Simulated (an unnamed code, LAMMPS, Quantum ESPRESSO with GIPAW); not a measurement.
# NMR parameters of a model of phosphosilicate glass, P2Si4Na4O15

Wanted: shifts and quadrupolar couplings for each kind of site, and the spectra that follow. The system is a phosphosilicate glass of 25 atoms, P2Si4Na4O15.

Most raw output is cut from this account.

## Step 1: Making the glass

A glass has no crystal structure to start from, so one is made by melting and cooling. A pair potential does this in seconds, where DFT would need days.

4 SiO2, 1 P2O5 and 2 Na2O are placed at random in a cube, melted at 3000 K and cooled at 20 K/ps under a pair potential with partial charges, then annealed from 600 K and put through a short minimisation. The parameters are a working set for making starting structures, not a validated force field for this composition.

Contents of glass.data:

```
glass

25 atoms
4 atom types

0 7.0203 xlo xhi
0 7.0203 ylo yhi
0 7.0203 zlo zhi

Masses

1 30.974 # P
2 28.085 # Si
3 22.990 # Na
4 15.999 # O

Atoms # charge

1 1 3.0000 6.7739 2.0320 5.5896
2 1 3.0000 2.4596 1.3808 2.4756
3 2 2.4000 3.0786 4.3086 5.4067
4 2 2.4000 6.8685 2.7732 0.2772
5 2 2.4000 1.3563 2.7522 4.8446
6 2 2.4000 2.8527 5.8453 2.9049
7 3 0.6000 1.5942 0.3822 6.2492
8 3 0.6000 0.8177 2.8642 1.9244
9 3 0.6000 0.1049 3.7840 3.9213
10 3 0.6000 4.7929 0.9282 0.3845
11 4 -1.2000 5.4130 0.4074 5.6540
12 4 -1.2000 5.0091 2.8220 2.3627
13 4 -1.2000 5.4720 4.9014 5.7871
14 4 -1.2000 4.1583 5.4272 1.7459
15 4 -1.2000 0.2923 0.1220 2.9856
16 4 -1.2000 0.9380 5.6381 2.0758
17 4 -1.2000 0.7783 0.9692 1.1860
18 4 -1.2000 5.8223 4.7432 2.1367
19 4 -1.2000 3.4128 2.8642 6.4514
20 4 -1.2000 2.5310 1.4780 0.2669
21 4 -1.2000 3.4102 0.1554 1.2875
22 4 -1.2000 4.9893 0.8991 3.1181
23 4 -1.2000 0.2089 5.1083 6.4324
24 4 -1.2000 4.5293 4.5419 4.0798
25 4 -1.2000 1.7712 5.7574 0.4471
```

Contents of in.glass:

```
units metal
atom_style charge
boundary p p p
read_data glass.data
pair_style hybrid/overlay coul/dsf 0.25 8.0 pedone 5.5
pair_coeff * * coul/dsf
pair_coeff 1 1 pedone 0 1 1 20 # P-P
pair_coeff 1 2 pedone 0 1 1 20 # P-Si
pair_coeff 1 3 pedone 0 1 1 20 # P-Na
pair_coeff 1 4 pedone 0.831326 2.585833 1.80079 1 # P-O
pair_coeff 2 2 pedone 0 1 1 20 # Si-Si
pair_coeff 2 3 pedone 0 1 1 20 # Si-Na
pair_coeff 2 4 pedone 0.340554 2.0067 2.1 1 # Si-O
pair_coeff 3 3 pedone 0 1 1 20 # Na-Na
pair_coeff 3 4 pedone 0.023363 1.763867 3.006315 5 # Na-O
pair_coeff 4 4 pedone 0.042395 1.379316 3.618701 22 # O-O
neigh_modify every 1 delay 0 check yes one 4000
minimize 1e-6 1e-6 300 3000
reset_timestep 0
timestep 0.001
velocity all create 3000 6472 mom yes rot yes
thermo_style custom step temp pe press vol density
thermo 5000
fix 1 all nvt temp 3000 3000 0.1
run 20000
unfix 1
timestep 0.002
thermo 5625
dump 1 all custom 13500 quench.dump id type xs ys zs
dump_modify 1 sort id
fix 2 all nvt temp 3000 300 0.1
run 67500
unfix 2
undump 1
thermo 2500
fix 3 all npt temp 600 300 0.1 iso 1.0 1.0 1.0
run 15000
unfix 3
fix 4 all box/relax iso 0.0
minimize 1e-10 1e-8 2000 20000
write_dump all custom final.dump id type xs ys zs modify sort id
```

The run is started by

```console
> lmp -in in.glass -log none -nocite
```

## Step 2: Relaxing the model

NMR parameters follow bond lengths and angles closely, so the start is relaxed by DFT first. Cell and atoms are free.

This step: DFT, PBE, plane waves, PAW, scalar-relativistic, relaxation; PAW set soft_1 (unnamed code).

Contents of input.yaml:

```yaml
crystal:
  lattice:
    - [6.9413702781, 0.0, 0.0]
    - [0.0, 6.9413702781, 0.0]
    - [0.0, 0.0, 6.9413702781]
  atoms:
    - { symbol: P, position: [0.713775, 0.824065, 0.667371] }
    - { symbol: P, position: [0.346861, 0.185035, 0.007404] }
    - { symbol: Si, position: [0.06381, 0.190407, 0.349598] }
    - { symbol: Si, position: [0.338451, 0.426959, 0.61865] }
    - { symbol: Si, position: [0.653067, 0.370295, 0.298254] }
    - { symbol: Si, position: [0.105553, 0.744724, 0.45891] }
    - { symbol: Na, position: [0.786817, 0.322203, 0.742516] }
    - { symbol: Na, position: [0.356268, 0.648441, 0.995203] }
[... 13 atom lines left out ...]
    - { symbol: O, position: [0.897696, 0.730882, 0.575525] }
    - { symbol: O, position: [0.789735, 0.975054, 0.806929] }
    - { symbol: O, position: [0.103549, 0.972118, 0.406284] }
    - { symbol: O, position: [0.593764, 0.911294, 0.509912] }
  symmetry: { detect: false }
kpoints:
  mp_grid: { grid: [2, 2, 2] }
scf:
  occupations: { method: fermi_dirac, width: 0.05 }
hamiltonian:
  xc: pbe
  pseudopotentials: { kind: paw, paw: { folder: soft_1 } }
output:
  forces: true
  stress: true
relax:
  f_tol: 0.04
  max_steps: 100
  escape_saddle: false
  cell: { stress_tol: 0.4, fix: [] }
```

The run is started by

```console
> dft run input.yaml --threads 4 --pin off --max-ram 16384MiB --backend cpu --events-out ev --progress --plain --runs-dir out
```

The job ended after 1.7 min (4 threads of Arm Neoverse V2, shared host; peak memory 1.1 GiB; 6.6 min of CPU time).

The steps of the relaxation (22 of 31):

```
step  energy less that of the first step (eV)  largest force component (eV/Å)  pressure (GPa)  volume (Å³)
   1                                   0.0000                          2.6050            5.48       334.45
   2                                  -1.0574                          1.7628            2.88       340.45
   4                                  -2.0262                          0.6233            0.13       345.64
   5                                  -2.2494                          0.3322           -0.35       346.79
   7                                  -2.4748                          0.4736           -0.23       344.63
   8                                  -2.5778                          0.3243           -0.26       346.28
  10                                  -2.7054                          0.3026            0.01       345.02
  11                                  -2.7510                          0.3315           -0.08       345.76
  12                                  -2.7835                          0.2944            0.10       346.59
  14                                  -2.8286                          0.4496            0.01       346.04
  15                                  -2.8797                          0.3450           -0.29       344.95
  17                                  -2.9848                          0.2727           -0.11       341.29
  18                                  -3.0294                          0.2467            0.02       341.42
  20                                  -3.0447                          0.2900           -0.13       342.46
  21                                  -3.0485                          0.0648           -0.12       343.21
  22                                  -3.0490                          0.2444            0.19       342.74
 24*                                  -3.2596                          0.0297            0.78       342.66
  25                                  -3.2970                          0.1387            0.49       344.92
  27                                  -3.2972                          0.1957            0.15       348.67
  28                                  -3.3187                          0.0617            0.02       348.73
  30                                  -3.3203                          0.0328           -0.01       348.91
 31*                                  -3.3426                          0.0325            0.04       348.91
```

Relaxation steps marked * repeat the geometry before them on a plane-wave basis chosen anew for their cell, so energy and pressure can jump there. Other such steps can lie between the rows shown. Relaxation steps 19, 22, 27 were tried and not accepted.

```
     cell as run  before  after   change
           a (Å)   6.941  7.076   +1.9 %
           b (Å)   6.941  7.345   +5.8 %
           c (Å)   6.941  6.931   -0.2 %
           α (°)   90.00  80.44  -10.6 %
           β (°)   90.00  88.52   -1.6 %
           γ (°)   90.00  79.18  -12.0 %
volume (Å³/atom)   13.38  13.96   +4.3 %
```

The atoms that moved most (Å, as changes of fractional coordinates times the final cell):

```
atom      dx      dy      dz  length
 O11   1.406  -0.578  -0.151   1.527
 O25  -0.381  -0.612   0.783   1.065
Na10  -0.561  -0.244   0.778   0.990
 O22  -0.258   0.341  -0.891   0.989
 Na8   0.059   0.689  -0.536   0.875
 Na9  -0.341  -0.649   0.030   0.734
 O18  -0.643   0.020  -0.329   0.722
 O23   0.344  -0.494  -0.256   0.655
```

The relaxed structure:

```
P Si Na O
1.0
     7.04343    0.67817    0.06170
     0.67817    7.28981    0.59258
     0.06170    0.59258    6.90493
P Si Na O
2 4 4 15
Direct
  0.76358 0.76858 0.66797
  0.35761 0.22322 0.04324
  0.07540 0.20790 0.36943
  0.30180 0.41841 0.61015
  0.62217 0.38631 0.29231
  0.08774 0.77812 0.38954
  0.80070 0.24277 0.74594
  0.35565 0.75008 0.90884
  0.89550 0.65599 0.04638
  0.50853 0.84259 0.31102
  0.83076 0.56043 0.75844
  0.14853 0.71170 0.18933
  0.17078 0.29951 0.15958
  0.37237 0.02771 0.00959
  0.50941 0.36161 0.50612
  0.84393 0.27292 0.35327
  0.34882 0.37316 0.85124
  0.60775 0.58762 0.17156
  0.21511 0.63973 0.57697
  0.15189 0.29142 0.55180
  0.53754 0.23938 0.16359
  0.85636 0.79244 0.44154
  0.84564 0.90463 0.77533
  0.14626 0.98527 0.40443
  0.54723 0.82179 0.63146
```

## Step 3: Field gradients

Quadrupolar couplings follow from the ground-state density, with its shape near the nuclei restored by PAW, so they come from a single point.

This step: DFT, PBE, plane waves, PAW, scalar-relativistic, field gradients; PAW set soft_1, on the relaxed atoms.

Contents of input.yaml:

```yaml
crystal:
  lattice:
    - [7.04342652, 0.67816624, 0.06170462]
    - [0.67816624, 7.28980694, 0.59257991]
    - [0.06170462, 0.59257991, 6.90493143]
  atoms:
    - { symbol: P, position: [0.76357655, 0.76858032, 0.66796719] }
    - { symbol: P, position: [0.3576056, 0.22322295, 0.04324103] }
[... 17 atom lines left out ...]
    - { symbol: O, position: [0.15188928, 0.29141924, 0.55180019] }
    - { symbol: O, position: [0.53754096, 0.23937558, 0.16358768] }
    - { symbol: O, position: [0.85636029, 0.7924379, 0.44153875] }
    - { symbol: O, position: [0.84564492, 0.90463214, 0.77533031] }
    - { symbol: O, position: [0.14626138, 0.98527394, 0.40442961] }
    - { symbol: O, position: [0.54723409, 0.82179072, 0.63145783] }
  symmetry: { detect: false }
kpoints:
  mp_grid: { grid: [2, 2, 2] }
scf:
  occupations: { method: fixed }
hamiltonian:
  xc: pbe
  pseudopotentials: { kind: paw, frozen_core: stored, paw: { folder: soft_1 } }
output:
  forces: true
  stress: true
  efg: { quadrupole_moments_barn: { Na: 0.104, O: -0.02558 } }
  write_density: true
  write_potential: true
  elf: true
  volumetric_format: npy
```

Run time: 6.9 s. Hardware: 4 threads; peak memory 1 GiB; 26 s of CPU time.

The largest coupling is 8.0 MHz, on O17 (bridging P-O-Si).

## Step 4: The SCF step for GIPAW

gipaw.x reads the ground state of pw.x, so the SCF is repeated there with files that carry the core reconstruction and a tight threshold.

A patched development version of Quantum ESPRESSO. The PAW files were made with ld1.x from the pslibrary 1.0.0 recipes, with GIPAW reconstruction switched on.

Contents of scf.in:

```
&control
  calculation = 'scf'
  prefix = 'x'
  outdir = './tmp/'
  pseudo_dir = './'
/
&system
  ibrav = 0
  nat = 25
  ntyp = 4
  ecutwfc = 70
  ecutrho = 420
  nbnd = 76
  nosym = .true.
/
&electrons
  conv_thr = 1.0d-09
  mixing_beta = 0.7
  electron_maxstep = 100
/
ATOMIC_SPECIES
  P 30.974 P.pbe-n-kjpaw_psl.1.0.0-gipaw.UPF
  Si 28.085 Si.pbe-n-kjpaw_psl.1.0.0-gipaw.UPF
  Na 22.990 Na.pbe-spn-kjpaw_psl.1.0.0-gipaw.UPF
  O 15.999 O.pbe-n-kjpaw_psl.1.0.0-gipaw.UPF
CELL_PARAMETERS angstrom
  7.04342652 0.67816624 0.06170462
  0.67816624 7.28980694 0.59257991
  0.06170462 0.59257991 6.90493143
ATOMIC_POSITIONS crystal
  P 0.76357655 0.76858032 0.66796719
  P 0.35760560 0.22322295 0.04324103
  Si 0.07539971 0.20790357 0.36943220
  Si 0.30179805 0.41841267 0.61015061
  Si 0.62216618 0.38630742 0.29230897
  Si 0.08773578 0.77812152 0.38954227
  Na 0.80070046 0.24276649 0.74594143
  Na 0.35565163 0.75007578 0.90883834
[... 13 atom lines left out ...]
  O 0.85636029 0.79243790 0.44153875
  O 0.84564492 0.90463214 0.77533031
  O 0.14626138 0.98527394 0.40442961
  O 0.54723409 0.82179072 0.63145783
K_POINTS automatic
  2 2 2 1 1 1
```

The run is started by

```console
> mpirun -np 4 pw.x -nk 2 -in scf.in > scf.out
```

## Step 5: GIPAW: job nmr

A weak, long-wave magnetic field induces currents, and the field that they make at each nucleus is its shielding.

Contents of nmr.in:

```
&inputgipaw
  job = 'nmr'
  prefix = 'x'
  tmp_dir = './tmp/'
  restart_mode = 'from_scratch'
  verbosity = 'low'
  q_gipaw = 0.01
  spline_ps = .true.
  conv_threshold = 1.0d-12
  use_nmr_macroscopic_shape = .false.
  pawproj(1) = .true.
  pawproj(2) = .true.
  pawproj(3) = .true.
  pawproj(4) = .true.
/
```

The run is started by

```console
> mpirun -np 4 gipaw.x -in nmr.in > nmr.out
```

This build of gipaw.x prints that it isn't audited and that its numbers are no references by themselves.

The f-sum rule, a check on cutoff and mesh, is missed by at most 0.012 electrons on its diagonal, or 4.7e-4 an atom.

(Part 1 of 2 ends here.)

[Logs are printed without paths, hosts, clocks, repeated set-up lines and the standing remarks that a program may print on its own settings, such as how far it seeks lower states.]

[Hosts, paths, dates, database ids (printed as entryN), source tags and the programs' standing remarks are cut or masked in the printed files.]

[Where a shifted k mesh is named, it is that of the shielding runs; field gradients and relaxations by the unnamed code can have run on the unshifted mesh.]

[This study's Quantum ESPRESSO runs used a patched development version (8.0dev).]
